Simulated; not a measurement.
## Band gap of WSi2N4/WSi2N4 (MoSi2N4 type bilayer) from density functionals to GW

What gap does each level of theory give for WSi2N4/WSi2N4 (MoSi2N4 type bilayer), and in what time?

Method: density functionals, hybrids and G0W0, plane waves, PAW.

**1. The structure**

The cell holds 14 atoms: 2 W, 8 N and 4 Si. Its edges and angles: a = 2.883 Å, b = 2.883 Å, c = 56.900 Å, α = 90.0°, β = 90.0°, γ = 120.0°. It derives from N4Si2W1. Regions: layer 1 (WSi2N4), 7 atoms (1 W, 4 N and 2 Si); layer 2 (WSi2N4), 7 atoms (1 W, 4 N and 2 Si). Vacuum lies along c.

Structure file:

```xyz
14
Lattice="2.8826 0.0000 0.0000 -1.4413 2.4964 0.0000 0.0000 0.0000 56.9000" Properties=species:S:1:pos:R:3
W     0.0000    0.0000   23.5179
N     0.0000    1.6643   24.7595
N     0.0000    1.6643   22.2751
Si    0.0000    1.6643   26.4929
Si    0.0000    1.6643   20.5401
N     1.4413    0.8321   26.9967
N     1.4413    0.8321   20.0321
W     1.4413    0.8321   33.3821
N     0.0000    1.6643   34.6249
N     0.0000    1.6643   32.1405
Si    0.0000    1.6643   36.3599
Si    0.0000    1.6643   30.4071
N     0.0000    0.0000   36.8679
N     0.0000    0.0000   29.9033
```

The structure was relaxed with PBEsol-D3(BJ). At the settings of the band run the largest force is still 0.09 eV/Å. The runs that relaxed it are not among those shown. Spin-orbit coupling is left out unless a step names it. The Coulomb interaction is cut off across the vacuum.

The logs state that the PAW files were generated under PBE.

**2. PBEsol on the 9×9×1 mesh**

Levels along a band path and on the mesh show where this functional puts the band edges.

This step: DFT, PBEsol, plane waves, PAW; PAW set soft_1.

Input file input.yaml:

```yaml
crystal:
  lattice:
    - [2.8825925047, 0.0, 0.0]
    - [-1.4412962523, 2.4963983378, 0.0]
    - [0.0, 0.0, 56.9]
  atoms:
    - { symbol: W, position: [0.0, 0.0, 0.4133203399] }
    - { symbol: "N", position: [0.3333333333, 0.6666666667, 0.4351404233] }
    - { symbol: "N", position: [0.3333333333, 0.6666666667, 0.3914787522] }
    - { symbol: Si, position: [0.3333333333, 0.6666666667, 0.4656037339] }
    - { symbol: Si, position: [0.3333333333, 0.6666666667, 0.3609861213] }
    - { symbol: "N", position: [0.6666666667, 0.3333333333, 0.4744589381] }
    - { symbol: "N", position: [0.6666666667, 0.3333333333, 0.352058323] }
    - { symbol: W, position: [0.6666666667, 0.3333333333, 0.5866796601] }
    - { symbol: "N", position: [0.3333333333, 0.6666666667, 0.6085212478] }
    - { symbol: "N", position: [0.3333333333, 0.6666666667, 0.5648595767] }
    - { symbol: Si, position: [0.3333333333, 0.6666666667, 0.6390138787] }
    - { symbol: Si, position: [0.3333333333, 0.6666666667, 0.5343962661] }
    - { symbol: "N", position: [0.0, 0.0, 0.647941677] }
    - { symbol: "N", position: [0.0, 0.0, 0.5255410619] }
  periodic: [true, true, false]
kpoints:
  mp_grid: { grid: [9, 9, 1] }
  band_path:
    path:
      - [0, 0, 0]
      - [0.5, 0, 0]
      - [0.3333333333333, 0.3333333333333, 0]
      - [0, 0, 0]
    npoints: 10
hamiltonian:
  xc: pbesol
  pseudopotentials: { kind: paw, paw: { folder: soft_1 }, xc_functional: pbe }
scf:
  occupations: { method: fermi_dirac, width: 0.02 }
  n_extra_bands: 8
output:
  eigenvalues: true
  forces: true
  stress: true
  write_density: true
  write_potential: true
  elf: true
  volumetric_format: npy
```

Launch:

```sh
$ dft run input.yaml --threads 3 --pin off --max-ram 92160MiB --backend cuda --events-out ev --progress --plain --runs-dir out --devices 1 --max-vram 13GiB
```

Numbers of over 12 decimals in the logs are rounded to 6 here.

Output:

```text
scf.n_extra_bands = 8 over 42 filled bands (N_el = 84.0): the run solves 50 bands
GPUs: using 1 of 1 available (devices: 1).
Engine: dft, x86_64-unknown-linux-gnu
Pseudopotentials: kind: paw
Pseudopotential: W, paw, valence charge 14, recommended cutoff 420 eV (normal), soft_1/W.paw
Pseudopotential: N, paw, valence charge 5, recommended cutoff 420 eV (normal), soft_1/N.paw
Pseudopotential: Si, paw, valence charge 4, recommended cutoff 420 eV (normal), soft_1/Si.paw
Functional definition: PBEsol
  exchange = pbesol_x
  correlation = pbesol_c
device memory: the entry about to start is reckoned to put 5.8 GiB on a device that reports 42.9 GiB free (of which the cap on the GPU budget leaves the run 13.0 GiB)
GPU FFT provider: cuFFT
GPU libraries: cuBLAS 13.8.2, cuFFT 12.4.0, cuSOLVER 12.3.4
Crystal: 14 atoms, lattice volume = 409.458 Å³
Basis set: ecut = 420 eV, 7991 PW (Γ), exchange–correlation on 40×40×768 points (8 copies of the dense FFT grid, shifted against one another)
Bands: 50, of which v1, the nominal top of the filled ones, is band 42 counted from 1 (41 counted from 0)
Symmetry: 12 space group operations
Space group: P-3m1 (ITA 164), of the structure as read, at distance tolerance 7.4e-5 Å
k-points: 12 of 81
Non-local potential: W, projectors of the file, l = 0: 3, l = 1: 2, l = 2: 2, l = 3: 1
Non-local potential: N, projectors of the file, l = 0: 2, l = 1: 2, l = 2: 1
Non-local potential: Si, projectors of the file, l = 0: 2, l = 1: 2, l = 2: 1
PAW form: soft (Blöchl's): semilocal exchange-correlation on the pseudo side does not see the compensation charge
PAW frozen core: W, regenerated for the run's functional, and the local potential with it (the file was generated under x = pbe(κ = 0.804, μ = 0.219515), c = pbe(β = 0.066725))
PAW frozen core: N, regenerated for the run's functional, and the local potential with it (the file was generated under x = pbe(κ = 0.804, μ = 0.219515), c = pbe(β = 0.066725))
PAW frozen core: Si, regenerated for the run's functional, and the local potential with it (the file was generated under x = pbe(κ = 0.804, μ = 0.219515), c = pbe(β = 0.066725))
PAW one-centre angular grid: W, 590 points (default); XC on 64 Gauss nodes
PAW one-centre angular grid: N, 110 points (default); XC on 64 Gauss nodes
PAW one-centre angular grid: Si, 110 points (default); XC on 64 Gauss nodes
Initial density: superposition of atomic densities (neutral atoms: chi_scale 0, normalization atom)
Initial wavefunctions: pseudopotential atomic-orbital guess
GPU buffer pool allocated for 153600 grid points (all kernels)
GPU transforms: local potential and band sums: pruned to the plane-wave sphere, on 20×20×384
Functional: x = pbesol(κ = 0.804, μ = 0.123457), c = pbesol(β = 0.046)
SCF iter   1: F=—  HF=-26058.045072 eV  |F-HF|=—  |Δ(HF+E_count)|=         —  Δρ=1.03e-1  dr2=4.73e1  ethr=3.10e-3  ⟨swp⟩=14.8  Hψ=4880  notcnv=0
preconditioner: auto → Resta (q_TF=auto, 2.095 Å⁻¹)  ε∞=2.4  [insulator: Δε(μ)=2.377 eV  Ē_g=12.983 eV  σ=0.020 eV  W_gap=1.00  n_scr=36 (ndim 8)  ℏωp=15.1 eV  f_vac=0.641  D(μ)=0.00/eV (n_scr^D=0)  ε∞_Penn≈2.4  vacuum switching on, ρ_ref=1.2e-2 e/Å³]
SCF iter   2: F=—  HF=-26045.501481 eV  |F-HF|=—  |Δ(HF+E_count)|=    1.25e1  Δρ=4.14e-2  dr2=7.25e0  ethr=3.10e-3  ⟨swp⟩=6.0  Hψ=2299  notcnv=0  defer=30
SCF iter   3: F=—  HF=-26044.280142 eV  |F-HF|=—  |Δ(HF+E_count)|=    1.22e0  Δρ=1.80e-2  dr2=9.00e-1  ethr=3.10e-3  ⟨swp⟩=4.8  Hψ=1513  notcnv=0  defer=30
SCF iter   4: F=—  HF=-26044.127581 eV  |F-HF|=—  |Δ(HF+E_count)|=   1.53e-1  Δρ=7.26e-3  dr2=1.47e-1  ethr=1.07e-3  ⟨swp⟩=3.6  Hψ=1179  notcnv=0  defer=30
SCF iter   5: F=—  HF=-26044.110404 eV  |F-HF|=—  |Δ(HF+E_count)|=   1.72e-2  Δρ=1.12e-3  dr2=1.01e-2  ethr=1.75e-4  ⟨swp⟩=4.2  Hψ=1448  notcnv=0  defer=30
SCF iter   6: F=—  HF=-26044.109998 eV  |F-HF|=—  |Δ(HF+E_count)|=   4.06e-4  Δρ=5.01e-4  dr2=1.49e-3  ethr=1.20e-5  ⟨swp⟩=5.2  Hψ=1500  notcnv=0  defer=30
SCF iter   7: F=—  HF=-26044.110319 eV  |F-HF|=—  |Δ(HF+E_count)|=   3.21e-4  Δρ=3.24e-4  dr2=1.61e-3  ethr=1.78e-6  ⟨swp⟩=4.0  Hψ=1495  notcnv=0  defer=30
SCF iter   8: F=—  HF=-26044.110242 eV  |F-HF|=—  |Δ(HF+E_count)|=   7.70e-5  Δρ=1.07e-4  dr2=9.30e-5  ethr=1.78e-6  ⟨swp⟩=2.8  Hψ=852  notcnv=0  defer=30
SCF iter   9: F=—  HF=-26044.110515 eV  |F-HF|=—  |Δ(HF+E_count)|=   2.73e-4  Δρ=4.52e-5  dr2=1.74e-5  ethr=1.11e-7  ⟨swp⟩=3.3  Hψ=1372  notcnv=0  defer=30
SCF iter  10: F=—  HF=-26044.110514 eV  |F-HF|=—  |Δ(HF+E_count)|=   1.58e-6  Δρ=1.18e-5  dr2=1.08e-6  ethr=2.07e-8  ⟨swp⟩=3.6  Hψ=1294  notcnv=0  defer=30
SCF iter  11: F=—  HF=-26044.110514 eV  |F-HF|=—  |Δ(HF+E_count)|=   1.46e-7  Δρ=4.97e-6  dr2=1.17e-7  ethr=1.29e-9  ⟨swp⟩=3.5  Hψ=1423  notcnv=0  defer=30
SCF iter  12: F=-26044.110514 eV  HF=-26044.110514 eV  |F-HF|=6.98e-10  |Δ(HF+E_count)|=   2.27e-8  Δρ=1.45e-6  dr2=8.43e-9  ethr=1.19e-10  ⟨swp⟩=35.1  Hψ=8679  notcnv=0
SCF 1 converged in 12 iterations: F = -26044.110514 eV  dr2 = 8.43e-9
[...]
device memory: the entry about to start is reckoned to put 4.1 GiB on a device that reports 43.9 GiB free (of which the cap on the GPU budget leaves the run 13.0 GiB)
NSCF: frozen V_eff on 31 k-points
WARN: The output density's exchange-correlation potential varies sharply where the density is thin. Do not read a vacuum level from v_tot or v_xc, or from such a field of the output density. On a cell that repeats whose density bears no net charge and no dipole along the vacuum's axis use v_es (v_loc + v_h of the components); under efield.dipole_correction with no amplitude use v_es + v_field, which holds any externa [...]
SCF converged after 12 iterations
Free energy (F): -26044.110514 eV
Harris-Foulkes:  -26044.110514 eV  (|F-HF|=6.98e-10)
Internal energy: -26044.110514 eV  (E = F + TS)
E sigma→0 (E₀):  -26044.110514 eV
Fermi energy:    -4.137130 eV
--- Per-component energies (eV) ---
  E_band       = -1730.933199
  E_kinetic    = 2076.886751
  E_local      = -711814.985556  (includes V_loc(G=0)·N_el)
  E_nonlocal   = 320.533390
  E_hartree    = 354727.436518
  E_xc         = -1237.822238
  E_vxc        = -1267.975605  (∫ρ·V_xc dr)
  E_paw        = -19881.962701  (= ΣΔE_a)
  E_vpaw       = -500.259446  (= ΣTr[D̂ρ^β])
  E_aug_tail   = 0.007183  (compensation charges beyond the density's cutoff)
  E_ewald      = 349765.001390
  E_core_change = 0.794749  (= ΣΔE_core)
  E_smearing   = -0.000000  (= −TS)
  E_closure    = -0.000000  (closes the sum)
  Σ components = -26044.110514   (vs F -26044.110514, Δ=0.00e0)
--- Forces (eV/Å), atoms counted from 1 ---
  atom   1  W     -0.00000000     0.00000000    -0.03249461
  atom   2  N      0.00000000    -0.00000000     0.00824105
  atom   3  N      0.00000000    -0.00000000    -0.02189990
  atom   4  Si     0.00000000    -0.00000000     0.00009042
  atom   5  Si     0.00000000    -0.00000000    -0.08654281
  atom   6  N      0.00000000     0.00000000     0.00445949
  atom   7  N     -0.00000000     0.00000000    -0.03773204
  atom   8  W      0.00000000    -0.00000000     0.03249461
  atom   9  N     -0.00000000     0.00000000     0.02189990
  atom  10  N     -0.00000000     0.00000000    -0.00824105
  atom  11  Si    -0.00000000     0.00000000     0.08654281
  atom  12  Si     0.00000000     0.00000000    -0.00009042
  atom  13  N      0.00000000    -0.00000000     0.03773204
  atom  14  N      0.00000000    -0.00000000    -0.00445949
  max |Σ_I F_I| component: 2.78e-17 eV/Å
--- 2D stress c σ (N/m, compression-positive) ---
        7.350151      -0.000000       0.000000
       -0.000000       7.350151       0.000000
        0.000000       0.000000       0.000000
  P = ½ c Tr σ = 7.3502 N/m
--- Band table (eV; the first three rows and the last of 12) ---
  k-point 0: bands = [... 38 lower, -8.0536, -7.5518, -5.2150, -5.1181, -2.2190, -2.2190, -2.2181, -2.2181, ... 4 higher]
  k-point 1: bands = [... 38 lower, -7.7860, -7.4905, -5.4900, -5.4519, -2.4551, -2.3645, -2.2160, -2.2150, ... 4 higher]
  k-point 2: bands = [... 38 lower, -7.9225, -7.5751, -6.3027, -6.2862, -2.2791, -2.2071, -2.1172, -2.1160, ... 4 higher]
  k-point 11: bands = [... 38 lower, -7.7708, -7.7708, -5.5304, -5.5304, -3.0887, -3.0887, -0.5249, -0.3327, ... 4 higher]
  ° read free of the cell's end (the report's vacuum.weakly_bound_levels)
```

Wall time 11 s (1 × NVIDIA H100 80GB HBM3 (shared by 6 runs) with 3 threads of AMD EPYC 7R13 (Zen 3), shared host); peak memory 1.1 GiB.

This step gave:

- filled bands: 42
- gap: 1.876 eV
- valence top at: Γ
- conduction bottom at: M
- least direct gap: 2.442 eV
- cell height: 56.90 Å
- thickness between outer atoms: 16.84 Å
- ionisation potential (top face): 5.118 eV
- electron affinity (top face): 3.242 eV

Over mesh and path the gap is 1.876 eV, from k = Γ to k = (0.500, 0.000, 0.000). The least direct gap found is 2.442 eV, at k = (0.333, 0.333, 0.000). On the 9×9×1 mesh alone the same run gives 2.000 eV, so that mesh misses an edge of PBEsol: 2.000 − 1.876 = +0.124 eV. The program's warnings for this run: xc potential rough in thin density.

**3. PBEsol+SOC on the 9×9×1 mesh**

This run has two-component orbitals with spin-orbit coupling.

This step: DFT, PBEsol with spin-orbit coupling, plane waves, PAW; PAW set soft_1.

input.yaml, as its differences from that of step 2:

```diff
@@ -24,14 +24,13 @@
   band_path:
-    path:
-      - [0, 0, 0]
-      - [0.5, 0, 0]
-      - [0.3333333333333, 0.3333333333333, 0]
-      - [0, 0, 0]
-    npoints: 10
+    path: [[0.0, 0.0, 0.0], [0.5, 0.0, 0.0], [0.3333333333, 0.3333333333, 0.0]]
+    npoints: 1
 hamiltonian:
   xc: pbesol
-  pseudopotentials: { kind: paw, paw: { folder: soft_1 }, xc_functional: pbe }
+  pseudopotentials: { kind: paw_fr, paw: { folder: soft_1 }, xc_functional: pbe }
 scf:
-  occupations: { method: fermi_dirac, width: 0.02 }
-  n_extra_bands: 8
+  occupations: { method: fixed }
+  n_extra_bands: 16
+magnetization:
+  noncollinear: true
+  spin_orbit: true
 output:
@@ -40,5 +39 @@
   stress: true
-  write_density: true
-  write_potential: true
-  elf: true
-  volumetric_format: npy
```

Output:

```text
[...]
GPUs: using 1 of 1 available (devices: 1).
[...]
non-collinear run that drives no moment, with spin-orbit: no starting moment large enough to seed its density (crystal.atoms[].spin), no starting occupations that ask for one, no magnetisation constraint and no magnetic field, so the semilocal B_xc is pinned to zero
[...]
GPU FFT provider: cuFFT
GPU libraries: cuBLAS 13.8.2, cuFFT 12.4.0, cuSOLVER 12.3.4
Crystal: 14 atoms, lattice volume = 409.458 Å³
Basis set: ecut = 420 eV, 7991 PW (Γ), exchange–correlation on 40×40×768 points (8 copies of the dense FFT grid, shifted against one another)
Bands: 100, of which v1, the nominal top of the filled ones, is band 84 counted from 1 (83 counted from 0)
Symmetry: 12 space group operations + 12 with time reversal
[...]
k-points: 12 of 81
[...]
atom  12  Si    -0.00000000     0.00000000     0.00295230
  atom  13  N      0.00000000    -0.00000000     0.03826187
  atom  14  N     -0.00000000    -0.00000000    -0.00501833
  max |Σ_I F_I| component: 6.48e-17 eV/Å
--- 2D stress c σ (N/m, compression-positive) ---
        7.150138      -0.000000       0.000000
       -0.000000       7.150138       0.000000
        0.000000       0.000000       0.000000
  P = ½ c Tr σ = 7.1501 N/m
--- Band table (eV; the first three rows and the last of 12) ---
  k-point 0: bands = [... 80 lower, -5.2142, -5.2142, -5.1182, -5.1182, -2.4023, -2.4023, -2.4014, -2.4014, ... 12 higher]
  k-point 1: bands = [... 80 lower, -5.4863, -5.4863, -5.4484, -5.4484, -2.5451, -2.5451, -2.4796, -2.4796, ... 12 higher]
  k-point 2: bands = [... 80 lower, -6.2911, -6.2911, -6.2752, -6.2752, -2.3875, -2.3875, -2.3391, -2.3391, ... 12 higher]
  k-point 11: bands = [... 80 lower, -5.7225, -5.7225, -5.3245, -5.3245, -3.1024, -3.1024, -3.0945, -3.0945, ... 12 higher]
  ° read free of the cell's end (the report's vacuum.weakly_bound_levels)
[key lines of the parts left out:]
SCF converged after 12 iterations
Magnetization: |M| = 0.0000 μB,  M = (+0.0000, +0.0000, +0.0000) μB
Free energy (F): -26092.372580 eV
Fermi energy:    -5.118237 eV
```

It took 12 s on 1 × NVIDIA H100 80GB HBM3 (shared by 6 runs) with 3 threads; peak memory 1.1 GiB.

Numbers from this step:

* gap: 1.872 eV
* valence top at: Γ
* conduction bottom at: M
* least direct gap: 2.222 eV
* cell height: 56.90 Å
* thickness between outer atoms: 16.84 Å
* ionisation potential (top face): 5.118 eV
* electron affinity (top face): 3.246 eV

Over mesh and listed points the gap is 1.872 eV, from k = Γ to k = (0.500, 0.000, 0.000). The least direct gap found is 2.222 eV, at k = (0.333, 0.333, 0.000). On the 9×9×1 mesh alone the same run gives 1.995 eV, so that mesh misses an edge of PBEsol+SOC: 1.995 − 1.872 = +0.123 eV. PBEsol+SOC against PBEsol: 1.872 − 1.876 = −0.004 eV, with the same mesh, set of files (read in its fully relativistic form for the spin-orbit run) and cutoff, and both edges at the same k points. The spin-orbit run sees mesh and listed points alone, so its gap is an upper bound: the coupling can move an edge off these points, and the change over the zone, its sign included where it is small, is not known.

**4. HSE06 on the 9×9×1 mesh**

HSE06 mixes in a quarter of exact exchange at short range.

This step: DFT, HSE06, plane waves, PAW; PAW set soft_1.

input.yaml, as its differences from that of step 3:

```diff
@@ -27,13 +27,12 @@
 hamiltonian:
-  xc: pbesol
-  pseudopotentials: { kind: paw_fr, paw: { folder: soft_1 }, xc_functional: pbe }
+  xc: hse06
+  pseudopotentials: { kind: paw, paw: { folder: soft_1 } }
 scf:
   occupations: { method: fixed }
-  n_extra_bands: 16
-magnetization:
-  noncollinear: true
-  spin_orbit: true
+  n_extra_bands: 8
 output:
   eigenvalues: true
-  forces: true
-  stress: true
+  write_density: true
+  write_potential: true
+  elf: true
+  volumetric_format: npy
```

Output:

```text
[...]
GPUs: using 1 of 1 available (devices: 1).
[...]
davidson cushion auto → on  (no smearing: the cushion is to keep the highest requested band from converging to the state above it; pin scf.eigensolver.cushion to override)
[...]
GPU FFT provider: cuFFT
GPU libraries: cuBLAS 13.8.2, cuFFT 12.4.0, cuSOLVER 12.3.4
Crystal: 14 atoms, lattice volume = 409.458 Å³
Basis set: ecut = 420 eV, 7991 PW (Γ)
[...]
k-point 0: bands = [... 38 lower, -8.8529, -8.4437, -5.6282, -5.5409, -1.8014, -1.8014, -1.8004, -1.8004, ... 4 higher]
  k-point 1: bands = [... 38 lower, -8.6582, -8.3806, -5.9561, -5.9199, -2.0195, -1.9378, -1.8014, -1.8004, ... 4 higher]
  k-point 2: bands = [... 38 lower, -8.8216, -8.4748, -6.8380, -6.8239, -1.8503, -1.7822, -1.6957, -1.6944, ... 4 higher]
  k-point 11: bands = [... 38 lower, -8.7030, -8.7030, -5.9449, -5.9449, -2.9127, -2.9127, 0.1183, 0.2995, ... 4 higher]
  the weakly bound empty levels are not read free of the cell's end (exact_exchange)
[key lines of the parts left out:]
Free energy (F): -26403.582965 eV
Fermi energy:    -5.540924 eV
```

Run time: 74 s. Hardware: 1 × NVIDIA H100 80GB HBM3 (shared by 6 runs) with 3 threads; peak memory 2.5 GiB.

Numbers from this step:

```yaml
gap: 2.628 eV
valence_top_at: Γ
conduction_bottom_at: K
least_direct_gap: 3.032 eV
ionisation_potential_top_face: 5.541 eV
electron_affinity_top_face: 2.913 eV
exact_exchange_fraction: 0.25
```

Over mesh and listed points the gap is 2.628 eV, from k = Γ to k = (0.333, 0.333, 0.000). The least direct gap found is 3.032 eV, at k = (0.333, 0.333, 0.000). HSE06 against PBEsol: 2.628 − 1.876 = +0.752 eV. Mesh, set of files and cutoff are the same, but the conduction bottom lies at another k point, so this need not be the shift of one pair of states. The program's warnings for this run: xc potential rough in thin density.

[end of part 1 of 2]

[Paths, hosts, dates, memory and timing lines, banners, echoed tables and standing remarks are left out of the program output.]

[Logs are printed without paths, hosts, clocks, repeated set-up lines and the standing remarks that a program may print on its own settings, such as how far it seeks lower states.]

[Runs of the session that timed out or met a known fault of the program may be left out.]

[Cells called generated may have been cut or substituted from an entry of the Crystallography Open Database or the Materials Project.]

[Hosts, paths, dates, database ids (printed as entryN), source tags and the programs' standing remarks are cut or masked in the printed files.]
